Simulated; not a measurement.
# Random alloy of the zinc-blende InAs-InSb line, x = 0.625 (64 atoms) under strain

How stiff is random alloy of the zinc-blende InAs-InSb line, x = 0.625 (64 atoms)?

Calculated with an electronic-structure code; Kohn-Sham DFT, PBE, PAW (set soft_2), plane waves.

## 1. The starting structure

The cell holds 64 atoms: 32 In, 12 As and 20 Sb. Its edges and angles: a = 12.930 Å, b = 12.930 Å, c = 12.930 Å, α = 90.0°, β = 90.0°, γ = 90.0°. It derives from InAs and InSb. Zinc-blende InAs-InSb: 64 atoms, 20 of 32 As sites given to Sb at random, cell and internal coordinates interpolated linearly between the end members (Vegard's rule); not relaxed, displaced by a Gaussian of 0.02 Å. Lattice constants are starting values near those of PBE.

Limits known from the start: Sampling is at Γ alone. Spin–orbit coupling is left out, which matters for the levels of the heavy elements.

## 2. Single point at the start

A single point comes first, to see the forces before anything moves.

The input, input.yaml:

```yaml
crystal:
  lattice:
    - [12.93, 0.0, 0.0]
    - [0.0, 12.93, 0.0]
    - [0.0, 0.0, 12.93]
  atoms:
    - { symbol: In, position: [0.00251, 0.99905, 0.99918] }
    - { symbol: As, position: [0.12334, 0.12634, 0.12144] }
    - { symbol: In, position: [0.0027, 0.24882, 0.25049] }
    - { symbol: Sb, position: [0.12461, 0.37726, 0.37181] }
    - { symbol: In, position: [0.2495, 0.99941, 0.25175] }
    - { symbol: Sb, position: [0.3733, 0.12473, 0.37364] }
    - { symbol: In, position: [0.25007, 0.2509, 0.9983] }
    - { symbol: Sb, position: [0.37677, 0.37639, 0.12578] }
    - { symbol: In, position: [0.00139, 0.99894, 0.49981] }
    - { symbol: Sb, position: [0.12355, 0.12459, 0.62582] }
    - { symbol: In, position: [0.99893, 0.24939, 0.74894] }
    - { symbol: As, position: [0.12369, 0.37396, 0.87498] }
    - { symbol: In, position: [0.24827, 0.00036, 0.75257] }
    - { symbol: Sb, position: [0.37615, 0.1247, 0.87363] }
    - { symbol: In, position: [0.24884, 0.25262, 0.50008] }
    - { symbol: Sb, position: [0.37401, 0.3753, 0.62825] }
    - { symbol: In, position: [0.00019, 0.50095, 0.00046] }
    - { symbol: As, position: [0.12446, 0.62323, 0.12446] }
    - { symbol: In, position: [0.99968, 0.75091, 0.2513] }
    - { symbol: As, position: [0.12644, 0.87544, 0.37637] }
    - { symbol: In, position: [0.24883, 0.50194, 0.25079] }
    - { symbol: Sb, position: [0.37454, 0.62576, 0.37488] }
    - { symbol: In, position: [0.25175, 0.75235, 0.00338] }
    - { symbol: Sb, position: [0.37284, 0.87277, 0.12422] }
    - { symbol: In, position: [0.00025, 0.50136, 0.50049] }
    - { symbol: Sb, position: [0.12187, 0.62453, 0.62628] }
    - { symbol: In, position: [0.00036, 0.75118, 0.74966] }
    - { symbol: Sb, position: [0.12469, 0.87529, 0.87563] }
    - { symbol: In, position: [0.25031, 0.50018, 0.74896] }
    - { symbol: Sb, position: [0.37558, 0.62519, 0.87675] }
    - { symbol: In, position: [0.25185, 0.75029, 0.49942] }
    - { symbol: As, position: [0.37401, 0.87566, 0.62512] }
    - { symbol: In, position: [0.49947, 7.0e-05, 0.99904] }
    - { symbol: As, position: [0.62608, 0.12431, 0.12689] }
    - { symbol: In, position: [0.50062, 0.25092, 0.24831] }
    - { symbol: Sb, position: [0.62526, 0.37615, 0.37352] }
    - { symbol: In, position: [0.74959, 5.0e-05, 0.24788] }
    - { symbol: Sb, position: [0.87549, 0.12631, 0.37367] }
    - { symbol: In, position: [0.75054, 0.24797, 0.99994] }
    - { symbol: Sb, position: [0.8725, 0.37673, 0.12563] }
    - { symbol: In, position: [0.49996, 0.9988, 0.50197] }
    - { symbol: Sb, position: [0.62804, 0.12213, 0.62691] }
    - { symbol: In, position: [0.50252, 0.25052, 0.74814] }
    - { symbol: Sb, position: [0.62634, 0.37472, 0.87407] }
    - { symbol: In, position: [0.7481, 0.00085, 0.75123] }
    - { symbol: As, position: [0.87404, 0.12581, 0.87323] }
    - { symbol: In, position: [0.75124, 0.25007, 0.49971] }
    - { symbol: Sb, position: [0.87484, 0.37634, 0.62616] }
    - { symbol: In, position: [0.50082, 0.50021, 0.00012] }
    - { symbol: Sb, position: [0.62596, 0.62536, 0.12606] }
    - { symbol: In, position: [0.49952, 0.74623, 0.25161] }
    - { symbol: As, position: [0.62838, 0.87568, 0.37485] }
    - { symbol: In, position: [0.74979, 0.49982, 0.25003] }
    - { symbol: As, position: [0.87326, 0.6242, 0.37346] }
    - { symbol: In, position: [0.75038, 0.74954, 0.00077] }
    - { symbol: As, position: [0.87473, 0.87653, 0.12533] }
    - { symbol: In, position: [0.50339, 0.49707, 0.499] }
    - { symbol: Sb, position: [0.62639, 0.62891, 0.62462] }
    - { symbol: In, position: [0.50007, 0.74965, 0.75206] }
    - { symbol: As, position: [0.62456, 0.87605, 0.87451] }
    - { symbol: In, position: [0.74803, 0.50048, 0.75078] }
    - { symbol: As, position: [0.877, 0.62483, 0.87405] }
    - { symbol: In, position: [0.75087, 0.75037, 0.50043] }
    - { symbol: Sb, position: [0.87489, 0.87679, 0.62557] }
kpoints:
  mp_grid: { grid: [1, 1, 1] }
hamiltonian:
  xc: pbe
scf:
  occupations: { method: fermi_dirac, width: 0.025 }
output:
  forces: true
```

Run with:

```sh
> dft run input.yaml --threads 4 --pin off --max-ram 8192MiB --backend cpu --events-out ev --progress --plain --runs-dir out
```

Numbers of over 12 decimals in the logs are rounded to 6 here.

Output:

```text
[...]
Pseudopotentials: kind: paw
Pseudopotential: In, paw, valence charge 13, recommended cutoff 420 eV (normal), In.paw
Pseudopotential: As, paw, valence charge 15, recommended cutoff 420 eV (normal), As.paw
Pseudopotential: Sb, paw, valence charge 15, recommended cutoff 420 eV (normal), Sb.paw
[...]
Crystal: 64 atoms, lattice volume = 2161.701 Å³
Basis set: ecut = 420 eV, 42211 PW (Γ), exchange–correlation on 180×180×180 points (8 copies of the dense FFT grid, shifted against one another)
Bands: 512, of which v1, the nominal top of the filled ones, is band 448 counted from 1 (447 counted from 0)
Symmetry: 1 space group operations
Space group: P1 (ITA 1), of the structure as read, at distance tolerance 1.3e-4 Å
k-points: 1
[...]
Initial density: superposition of atomic densities (neutral atoms: chi_scale 0, normalization atom), corrected by the library's trained network
Initial wavefunctions: pseudopotential atomic-orbital guess
[...]
SCF iter   1: F=—  HF=-367098.177213 eV  |F-HF|=—  |Δ(HF+E_count)|=         —  Δρ=1.18e-3  dr2=7.37e-2  ethr=1.77e-3  ⟨swp⟩=6.0  Hψ=1959  notcnv=0  defer=14
preconditioner: auto → LDOS  [metal: Δε(μ)=0.027 eV  Ē_g=12.700 eV  σ=0.025 eV  W_gap=0.24  n_scr=460 (ndim 8)  ℏωp=19.2 eV  f_vac=0.127  D(μ)=49.79/eV (n_scr^D=304)  β→1.0]
[...]
SCF iter  10: F=—  HF=-367098.147123 eV  |F-HF|=—  |Δ(HF+E_count)|=   7.44e-8  Δρ=1.14e-6  dr2=1.35e-7  ethr=4.97e-11  ⟨swp⟩=2.0  Hψ=908  notcnv=0  defer=53
SCF iter  11: F=-367098.147123 eV  HF=-367098.147123 eV  |F-HF|=1.14e-8  |Δ(HF+E_count)|=   2.68e-8  Δρ=5.40e-7  dr2=1.87e-8  ethr=1.12e-11  ⟨swp⟩=4.0  Hψ=1445  notcnv=0
SCF 1 converged in 11 iterations: F = -367098.147123 eV  dr2 = 1.87e-8
[...]
SCF converged after 11 iterations
Free energy (F): -367098.147123 eV
Harris-Foulkes:  -367098.147123 eV  (|F-HF|=1.14e-8)
Internal energy: -367098.054582 eV  (E = F + TS)
E sigma→0 (E₀):  -367098.100852 eV
Entropy (-TS):   -0.092540 eV (-1.446 meV/atom)
Fermi energy:    6.756242 eV
--- Per-component energies (eV) ---
[...]
Σ components = -367098.147123   (vs F -367098.147123, Δ=0.00e0)
--- Forces (eV/Å), atoms counted from 1 ---
  atom   1  In    -0.82801004     0.64661877     0.57452938
  atom   2  As     0.15423979    -0.06955269     0.19154481
  atom   3  In     0.23296925    -0.35364719    -0.75890800
  atom   4  Sb    -0.03072755    -0.03599027     0.30342376
[...]
atom  64  Sb    -0.03886321    -0.05424439     0.00117362
  max |Σ_I F_I| component: 3.00e-5 eV/Å
```

Elapsed: 33 s, on 4 threads of Arm Neoverse V2, shared host; peak memory 3.1 GiB.

The column dr2 measures how far the density is from self-consistency, as an energy; F and HF (Harris–Foulkes) agree once it is small.

The r.m.s. force at the start is 0.39 eV/Å.

## 3. Cell and atoms relaxed

The cell is relaxed with the atoms, since the starting lattice needn't suit this functional.

The input, input.yaml:

```yaml
crystal:
  lattice:
    - [12.93, 0.0, 0.0]
    - [0.0, 12.93, 0.0]
    - [0.0, 0.0, 12.93]
  atoms:
    [... the 64 atom lines of step 2 ...]
kpoints:
  mp_grid: { grid: [1, 1, 1] }
hamiltonian:
  xc: pbe
scf:
  occupations: { method: fermi_dirac, width: 0.025 }
output:
  forces: true
relax:
  f_tol: 0.05
  max_steps: 150
  cell: {}
```

Output:

```text
[...]
Crystal: 64 atoms, lattice volume = 2161.701 Å³
Basis set: ecut = 420 eV, 42211 PW (Γ), exchange–correlation on 180×180×180 points (8 copies of the dense FFT grid, shifted against one another)
Bands: 538, of which v1, the nominal top of the filled ones, is band 448 counted from 1 (447 counted from 0)
Symmetry: 1 space group operations
[...]
k-points: 1
[...]
SCF iter   1: F=—  HF=-367098.221680 eV  |F-HF|=—  |Δ(HF+E_count)|=         —  Δρ=1.26e-3  dr2=7.96e-2  ethr=1.77e-3  ⟨swp⟩=6.0  Hψ=1947  notcnv=0  defer=45
[...]
SCF iter  10: F=—  HF=-367098.147123 eV  |F-HF|=—  |Δ(HF+E_count)|=   7.86e-8  Δρ=1.15e-6  dr2=1.28e-7  ethr=5.21e-11  ⟨swp⟩=2.0  Hψ=908  notcnv=0  defer=79
SCF iter  11: F=-367098.147123 eV  HF=-367098.147123 eV  |F-HF|=1.63e-8  |Δ(HF+E_count)|=   2.24e-8  Δρ=5.64e-7  dr2=2.05e-8  ethr=1.12e-11  ⟨swp⟩=4.0  Hψ=1468  notcnv=0
SCF 1 converged in 11 iterations: F = -367098.147123 eV  dr2 = 2.05e-8
[...]
relax step   1: F+E_penalty+E_count = -367098.14712254 eV  Δ(F+E_penalty+E_count) = +0.000e0 eV  max|allowed force component| = 1.164e0 eV/Å  Δτ_max = 0.0000 Å  P = +1.103 GPa  Ω = 2161.701 Å³  (11 SCF iters, dr2 threshold 1.00e-7 eV, accepted)
[...]
relax step   2: F+E_penalty+E_count = -367100.10382247 eV  Δ(F+E_penalty+E_count) = -1.957e0 eV  max|allowed force component| = 3.530e-1 eV/Å  Δτ_max = 0.1949 Å  P = -0.640 GPa  Ω = 2236.308 Å³  energy of the carried Pulay correction = -1.428e-2 eV  (9 SCF iters, dr2 threshold 6.40e-6 eV, accepted)
[...]
relax step   3: F+E_penalty+E_count = -367100.38927480 eV  Δ(F+E_penalty+E_count) = -2.855e-1 eV  max|allowed force component| = 5.834e-2 eV/Å  Δτ_max = 0.0735 Å  P = -0.085 GPa  Ω = 2201.931 Å³  energy of the carried Pulay correction = -7.758e-3 eV  (7 SCF iters, dr2 threshold 6.40e-6 eV, accepted)
[...]
relax step   4: F+E_penalty+E_count = -367100.39845750 eV  Δ(F+E_penalty+E_count) = -9.183e-3 eV  max|allowed force component| = 6.157e-2 eV/Å  Δτ_max = 0.0427 Å  P = -0.011 GPa  Ω = 2196.275 Å³  energy of the carried Pulay correction = -6.676e-3 eV  (7 SCF iters, dr2 threshold 2.13e-7 eV, accepted)
[...]
relax step   5: F+E_penalty+E_count = -367100.40671589 eV  Δ(F+E_penalty+E_count) = -8.258e-3 eV  max|allowed force component| = 1.278e-2 eV/Å  Δτ_max = 0.0251 Å  P = +0.002 GPa  Ω = 2196.355 Å³  energy of the carried Pulay correction = -6.692e-3 eV  (6 SCF iters, dr2 threshold 2.37e-7 eV, accepted)
[...]
relax step   6: F+E_penalty+E_count = -367100.41377641 eV  Δ(F+E_penalty+E_count) = -7.061e-3 eV  max|allowed force component| = 1.281e-2 eV/Å  Δτ_max = 0.0000 Å  P = -0.000 GPa  Ω = 2196.355 Å³  stress off target by 8.94e-3 GPa  SCF on the basis re-selected at this cell (its energy is not comparable with the rows above)  (7 SCF iters)
basis re-selected at this cell: Δ(F+E_penalty+E_count) = -7.061e-3 eV, ΔP = -0.002 GPa vs the last step (what re-selecting the basis moved, of the pressure what is left beyond the Pulay correction that the steps carried, after the strain that the cell walked since its last selection, [...]
SCF converged after 7 iterations
Free energy (F): -367100.413776 eV
[...]
Internal energy: -367100.360018 eV  (E = F + TS)
E sigma→0 (E₀):  -367100.386897 eV
Entropy (-TS):   -0.053758 eV (-0.840 meV/atom)
Fermi energy:    6.600915 eV
[...]
Σ components = -367100.413776   (vs F -367100.413776, Δ=0.00e0)
--- Forces (eV/Å), atoms counted from 1 ---
  atom   1  In     0.00715196    -0.00573803     0.00387696
  atom   2  As    -0.00404972     0.00816358    -0.00291613
  atom   3  In     0.00771957    -0.00945075     0.00804841
  atom   4  Sb    -0.00526369     0.00612142    -0.00778852
[...]
atom  64  Sb    -0.00601288     0.01178827    -0.00497624
  max |Σ_I F_I| component: 1.50e-6 eV/Å
--- Stress (GPa, compression-positive) ---
       -0.002486       0.002332      -0.005474
        0.002332       0.004288       0.002760
       -0.005474       0.002760      -0.002477
  P = ⅓ Tr σ = -0.0002 GPa (-0.002 kbar)
--- Relaxed structure (5 steps of the walk, 5 accepted, 1 SCFs on fresh bases) ---
  F+E_penalty+E_count = -367100.41377641 eV   max|allowed force component| = 1.281e-2 eV/Å   (the final SCF, on the basis selected at the relaxed cell)
  cell:  # Å, volume = 2196.3555 Å³
    - [12.986375, 0.037566, -0.049780]
    - [0.037566, 13.022273, 0.035490]
    - [-0.049780, 0.035490, 12.987967]
  atoms:
    - { symbol: In, position: [-0.00691555, 1.003048, 1.007255] }
    - { symbol: As, position: [0.120470, 0.122552, 0.121738] }
    - { symbol: In, position: [0.00513991, 0.242548, 0.243336] }
    - { symbol: Sb, position: [0.122335, 0.378088, 0.370166] }
[...]
- { symbol: Sb, position: [0.873192, 0.875176, 0.624424] }
```

Run time: 3.1 min. Hardware: 4 threads; peak memory 3.3 GiB; 12 min of CPU time.

The relaxation converged after 5 steps, with a largest force component of 0.013 eV/Å.

(Continued in part 2 of 3.)

[Logs are printed without paths, hosts, clocks, repeated set-up lines and the standing remarks that a program may print on its own settings, such as how far it seeks lower states.]

[Hosts, paths, dates, database ids (printed as entryN), source tags and the programs' standing remarks are cut or masked in the printed files.]
